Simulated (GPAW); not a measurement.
# 1T-HgI2 monolayer: work function by functional and basis

Wanted: work functions and dipole of 1T-HgI2 monolayer, with the cost of each level. Where a layer proves gapped, the work function hangs on where the smearing puts the Fermi level, and the band edges take its place.

Main program and level: GPAW 26.7.0; GPAW, PAW setups; layer in a repeated cell with vacuum, relaxation of atoms and in-plane cell, in the first sound run; inputs show where later runs differ.

This is a report of a sequence of runs, with most program output left out.

## 1. The structure

The cell holds 3 atoms: 2 I and 1 Hg. Cell: a = 3.708 Å, b = 3.708 Å, c = 21.171 Å, α = 90.0°, β = 90.0°, γ = 120.0°. Vacuum lies along c.

## 2. Relaxing the atoms

The atoms are relaxed first, since the surface dipole, and with it the work function, follows the positions of the outer layers.

run.py reads:

```python
import json
import numpy as np
from ase import Atoms
from ase.filters import FrechetCellFilter
from ase.optimize import BFGS
from gpaw import GPAW, PW

slab = Atoms(
    ['I', 'Hg', 'I'],
    positions=[
        [1.85398, 1.07040, 9.00000],
        [0.00000, 0.00000, 10.58553],
        [-0.00000, 2.14079, 12.17105]],
    cell=[[3.70796, 0.0, 0.0], [-1.85398, 3.21119, 0.0], [0.0, 0.0, 21.1711]],
    pbc=[True, True, True])

slab.calc = GPAW(mode=PW(600), xc='PBE', kpts={'size': (9, 9, 1), 'gamma': True},
                 occupations={'name': 'fermi-dirac', 'width': 0.05}, nbands='160%',
                 convergence={'density': 1e-05}, maxiter=200,
                 symmetry={'tolerance': 1e-3}, txt='slab.txt')
result = {}
# The in-plane cell is free; stress needs a cell that repeats along all three vectors
path = []
opt = BFGS(FrechetCellFilter(slab, mask=[1, 1, 0, 0, 0, 1]), maxstep=0.2)
opt.attach(lambda: path.append((slab.get_potential_energy(), slab.positions.tolist(), slab.get_forces().tolist())))
result['relaxed'] = bool(opt.run(fmax=0.02, steps=45))
result['path'] = path
result['cell'] = slab.cell.tolist()
print('in-plane lattice', slab.cell.cellpar().round(4)[[0, 1, 5]])
energy = slab.get_potential_energy()
fermi = slab.calc.get_fermi_level()
v = slab.calc.get_electrostatic_potential().mean((0, 1)) - fermi
n = slab.calc.get_pseudo_density().mean((0, 1))
L = slab.cell[2, 2]
z = np.arange(len(v)) * L / len(v)
low, high = slab.positions[:, 2].min(), slab.positions[:, 2].max()
below, above = np.interp([low - 6.8, high + 6.8], z, v)
slopes = [np.interp(x, z, np.gradient(v, z)) for x in (low - 6.8, high + 6.8)]
eps = np.array([[slab.calc.get_eigenvalues(k, s) for k in range(len(slab.calc.get_ibz_k_points()))]
                for s in range(slab.calc.get_number_of_spins())]) - fermi
top, bottom = eps[eps < 0].max(), eps[eps > 0].min()
dipole = slab.get_dipole_moment()[2]
print(f'energy {energy:.4f} eV, Fermi level {fermi:.4f} eV, dipole {dipole:.5f} e A')
print(f'potential 6.8 A off the faces, from the Fermi level: lower {below:.4f} eV, upper {above:.4f} eV')
print(f'slope of the potential there: lower {slopes[0]:.5f}, upper {slopes[1]:.5f} eV/A')
print(f'nearest levels on the mesh: {top:.4f} and {bottom:.4f} eV')
print('magnetic moment', round(slab.get_magnetic_moment(), 3))
result.update(energy=energy, fermi=fermi, dipole=dipole, below=below, above=above, slopes=slopes, edges=[top, bottom],
              z=z.tolist(), v=v.tolist(), n=n.tolist(), positions=slab.positions.tolist(),
              forces=slab.get_forces(apply_constraint=False).tolist(), moments=slab.get_magnetic_moments().tolist())
json.dump(result, open('result.json', 'w'))
```

Command:

```
$ OMP_NUM_THREADS=1 OPENBLAS_NUM_THREADS=1 python run.py
```

Elapsed: 6.3 min, on 1 thread of AMD EPYC 9R14 (Zen 4), shared host; peak memory 0.59 GiB.

This step gave:

```
dipole along the normal                    : -4.52e-4 e·Å
levels nearest the Fermi level on the mesh : -0.7877, 0.7751 eV from the Fermi level
```

Electrostatic potential energy of an electron (without an applied field's), less the Fermi level, planar mean against z:

```
z (Å)  electrostatic potential energy of an electron (without an applied field's), less the Fermi level, planar mean (eV)
  0.0                                                                                                                5.46
  0.5                                                                                                                5.46
  1.0                                                                                                                5.46
  1.5                                                                                                                5.46
  2.0                                                                                                                5.46
  2.5                                                                                                                5.46
  3.0                                                                                                                5.45
  3.5                                                                                                                5.45
  4.0                                                                                                                5.45
  4.5                                                                                                                5.45
  5.0                                                                                                                5.45
  5.5                                                                                                                5.45
  6.0                                                                                                                5.44
  6.5                                                                                                                5.40
  7.0                                                                                                                5.24
  7.5                                                                                                                4.53
  8.0                                                                                                                1.58
  8.5                                                                                                               -7.25
  9.0                                                                                                               -11.2
  9.5                                                                                                               -2.76
 10.0                                                                                                               -2.66
 10.5                                                                                                               -8.49
 11.0                                                                                                               -4.76
 11.5                                                                                                               -1.47
 12.0                                                                                                               -8.33
 12.5                                                                                                               -10.6
 13.0                                                                                                              -0.658
 13.5                                                                                                                3.94
 14.0                                                                                                                5.10
 14.5                                                                                                                5.38
 15.0                                                                                                                5.44
 15.5                                                                                                                5.45
 16.0                                                                                                                5.46
 16.5                                                                                                                5.46
 17.0                                                                                                                5.46
 17.5                                                                                                                5.46
 18.0                                                                                                                5.46
 18.5                                                                                                                5.46
 19.0                                                                                                                5.46
 19.5                                                                                                                5.46
 20.0                                                                                                                5.46
 20.5                                                                                                                5.46
 21.0                                                                                                                5.46
```

The pseudo valence density, planar mean oscillates, so the rows of the table below give means over windows of 1 Å about each position, cut where the curve ends. Its maxima inside the range that stand out by 2 % of the span (Å: e/Å³): 8.3: 0.226, 10.6: 1.16, 12.9: 0.226. Its minima: 8.8: 0.113, 12.3: 0.113.

Pseudo valence density, planar mean against z; means over each step:

```
z (Å)  pseudo valence density, planar mean (e/Å³)
    5                                      4.2e-5
    6                                      7.8e-4
    7                                      0.0148
    8                                       0.145
    9                                       0.193
   10                                       0.513
   11                                       0.651
   12                                       0.209
   13                                       0.166
   14                                      0.0240
   15                                     0.00129
   16                                      6.9e-5
```

The relaxation lowered the energy of the cell by 3.03 eV (energies extrapolated to zero smearing; the optimiser's log prints free energies). The largest force left on a free atom is 0.0016 eV/Å.

## 3. The slab's potential

With the geometry fixed, the planar mean of the potential gives the vacuum level on each side.

This step: GPAW, PAW setups; slab in vacuum (GPAW 26.7.0).

The cell differs from the one that the last finished run ended in (c 21.171 → 21.480 Å).

run.py, as its differences from that of step 2:

```diff
@@ -3,4 +3,2 @@
 from ase import Atoms
-from ase.filters import FrechetCellFilter
-from ase.optimize import BFGS
 from gpaw import GPAW, PW
@@ -10,21 +8,14 @@
     positions=[
-        [1.85398, 1.07040, 9.00000],
-        [0.00000, 0.00000, 10.58553],
-        [-0.00000, 2.14079, 12.17105]],
-    cell=[[3.70796, 0.0, 0.0], [-1.85398, 3.21119, 0.0], [0.0, 0.0, 21.1711]],
-    pbc=[True, True, True])
+        [2.19421, 1.26683, 9.00000],
+        [0.00000, 0.00000, 10.73992],
+        [0.00000, 2.53365, 12.47983]],
+    cell=[[4.38842, -0.0, 0.0], [-2.19421, 3.80049, 0.0], [0.0, 0.0, 21.4798]],
+    pbc=[True, True, False])
 
-slab.calc = GPAW(mode=PW(600), xc='PBE', kpts={'size': (9, 9, 1), 'gamma': True},
+slab.calc = GPAW(mode=PW(400), xc='PBE', kpts={'size': (9, 9, 1), 'gamma': True},
                  occupations={'name': 'fermi-dirac', 'width': 0.05}, nbands='160%',
                  convergence={'density': 1e-05}, maxiter=200,
+                 poissonsolver={'dipolelayer': 'xy'},
                  symmetry={'tolerance': 1e-3}, txt='slab.txt')
 result = {}
-# The in-plane cell is free; stress needs a cell that repeats along all three vectors
-path = []
-opt = BFGS(FrechetCellFilter(slab, mask=[1, 1, 0, 0, 0, 1]), maxstep=0.2)
-opt.attach(lambda: path.append((slab.get_potential_energy(), slab.positions.tolist(), slab.get_forces().tolist())))
-result['relaxed'] = bool(opt.run(fmax=0.02, steps=45))
-result['path'] = path
-result['cell'] = slab.cell.tolist()
-print('in-plane lattice', slab.cell.cellpar().round(4)[[0, 1, 5]])
 energy = slab.get_potential_energy()
```

Wall time 28 s (1 thread); peak memory 0.25 GiB.

Numbers from this step:

| Quantity | Value |
| --- | --- |
| dipole along the normal | 5.74e-4 e·Å |
| levels nearest the Fermi level on the mesh | -0.7864, 0.7739 eV from the Fermi level |
| upper work function | 5.455 eV |
| lower work function | 5.460 eV |
| upper ionisation energy | 6.242 eV |

The electrostatic potential energy of an electron (without an applied field's), less the Fermi level, planar mean by z:

| z (Å) | electrostatic potential energy of an electron (without an applied field's), less the Fermi level, planar mean (eV) |
| --- | --- |
| 0 | 5.46 |
| 1 | 5.46 |
| 2 | 5.46 |
| 3 | 5.46 |
| 4 | 5.46 |
| 5 | 5.46 |
| 6 | 5.45 |
| 7 | 5.32 |
| 8 | 2.93 |
| 9 | -12.1 |
| 10 | -1.52 |
| 11 | -6.84 |
| 12 | -5.38 |
| 13 | -3.44 |
| 14 | 4.90 |
| 15 | 5.43 |
| 16 | 5.45 |
| 17 | 5.45 |
| 18 | 5.46 |
| 19 | 5.46 |
| 20 | 5.46 |
| 21 | 5.46 |

The pseudo valence density, planar mean oscillates, so the rows of the table below give means over windows of 1 Å about each position, cut where the curve ends. Its maxima inside the range that stand out by 2 % of the span (Å: e/Å³): 8.6: 0.225, 10.7: 1.16, 12.9: 0.225. Its minima: 9.0: 0.115, 12.5: 0.115.

Pseudo valence density, planar mean against z; means over each step:

```csv
z (Å),"pseudo valence density, planar mean (e/Å³)"
5,2.7e-5
6,5.1e-4
7,0.00939
8,0.118
9,0.185
10,0.404
11,0.758
12,0.234
13,0.173
14,0.0366
15,0.00212
16,1.1e-4
```

The layer is gapped, so the Fermi level lies somewhere inside the gap, set by smearing and numerics, and these work functions are no property of the material; the band edges below the vacuum level are. The potential is flat to 5.4e-5 eV/Å where it is read, so the vacuum is wide enough.

## 4. Self-consistent run: xc = "RPBE"

The same geometry under RPBE, to see how far the functional moves the levels against the vacuum.

run.py, as its differences from that of step 3:

```diff
@@ -14,3 +14,3 @@
 
-slab.calc = GPAW(mode=PW(400), xc='PBE', kpts={'size': (9, 9, 1), 'gamma': True},
+slab.calc = GPAW(mode=PW(400), xc='RPBE', kpts={'size': (9, 9, 1), 'gamma': True},
                  occupations={'name': 'fermi-dirac', 'width': 0.05}, nbands='160%',
```

Wall time 30 s (1 thread); peak memory 0.25 GiB.

This step gave:

```yaml
dipole_along_the_normal: 5.73e-4 e·Å
levels_nearest_the_fermi_level_on_the_mesh: -0.8187, 0.8052 eV from the Fermi level
upper_work_function: 5.362 eV
lower_work_function: 5.367 eV
upper_ionisation_energy: 6.181 eV
```

Electrostatic potential energy of an electron (without an applied field's), less the Fermi level, planar mean against z:

```
z (Å)  electrostatic potential energy of an electron (without an applied field's), less the Fermi level, planar mean (eV)
    0                                                                                                                5.36
    1                                                                                                                5.37
    2                                                                                                                5.37
    3                                                                                                                5.37
    4                                                                                                                5.37
    5                                                                                                                5.37
    6                                                                                                                5.36
    7                                                                                                                5.23
    8                                                                                                                2.83
    9                                                                                                               -12.2
   10                                                                                                               -1.65
   11                                                                                                               -6.97
   12                                                                                                               -5.50
   13                                                                                                               -3.55
   14                                                                                                                4.80
   15                                                                                                                5.33
   16                                                                                                                5.36
   17                                                                                                                5.36
   18                                                                                                                5.36
   19                                                                                                                5.36
   20                                                                                                                5.36
   21                                                                                                                5.36
```

The pseudo valence density, planar mean oscillates, so the rows of the table below give means over windows of 1 Å about each position, cut where the curve ends. Its maxima inside the range that stand out by 2 % of the span (Å: e/Å³): 8.6: 0.225, 10.7: 1.16, 12.9: 0.225. Its minima: 9.0: 0.115, 12.5: 0.115.

The pseudo valence density, planar mean by z; means over each step:

z (Å), pseudo valence density, planar mean (e/Å³) and a bar:
```
        5       0.00 
        6       0.00 
        7       0.01 
        8       0.12 #####
        9       0.18 #######
       10       0.40 ################
       11       0.76 ##############################
       12       0.23 #########
       13       0.17 #######
       14       0.04 #
       15       0.00 
       16       0.00 
       17       0.00
```

Force by atom:

```
atom  x (eV/Å)  y (eV/Å)  z (eV/Å)   size
  I1     0.000     0.000    -0.201  0.201
 Hg2     0.000     0.000     0.000  0.000
  I3     0.000     0.000     0.201  0.201
```

The highest filled level lies 0.819 eV under the Fermi level, so the ionisation energy from the upper face is 5.362 + 0.819 = 6.181 eV, against 6.242 eV in the base run.

## 5. Self-consistent run: xc = "vdW-DF2"

The same geometry under vdW-DF2, to see how far the functional moves the levels against the vacuum (the van der Waals functionals take revPBE setups).

run.py, as its differences from that of step 4:

```diff
@@ -14,3 +14,3 @@
 
-slab.calc = GPAW(mode=PW(400), xc='RPBE', kpts={'size': (9, 9, 1), 'gamma': True},
+slab.calc = GPAW(mode=PW(400), xc='vdW-DF2', kpts={'size': (9, 9, 1), 'gamma': True},
                  occupations={'name': 'fermi-dirac', 'width': 0.05}, nbands='160%',
```

Wall time 35 s (1 thread); peak memory 0.47 GiB.

Numbers from this step:

```yaml
levels_nearest_the_fermi_level_on_the_mesh: -0.7311, 0.7199 eV from the Fermi level
upper_work_function: 5.816 eV
lower_work_function: 5.821 eV
upper_ionisation_energy: 6.547 eV
```

The highest filled level lies 0.731 eV under the Fermi level, so the ionisation energy from the upper face is 5.816 + 0.731 = 6.547 eV, against 6.242 eV in the base run.

(Part 1 of 2 ends here.)

[Logs are printed without paths, hosts, clocks, repeated set-up lines and the standing remarks that a program may print on its own settings, such as how far it seeks lower states.]

[Hosts, paths, dates, database ids (printed as entryN), source tags and the programs' standing remarks are cut or masked in the printed files.]
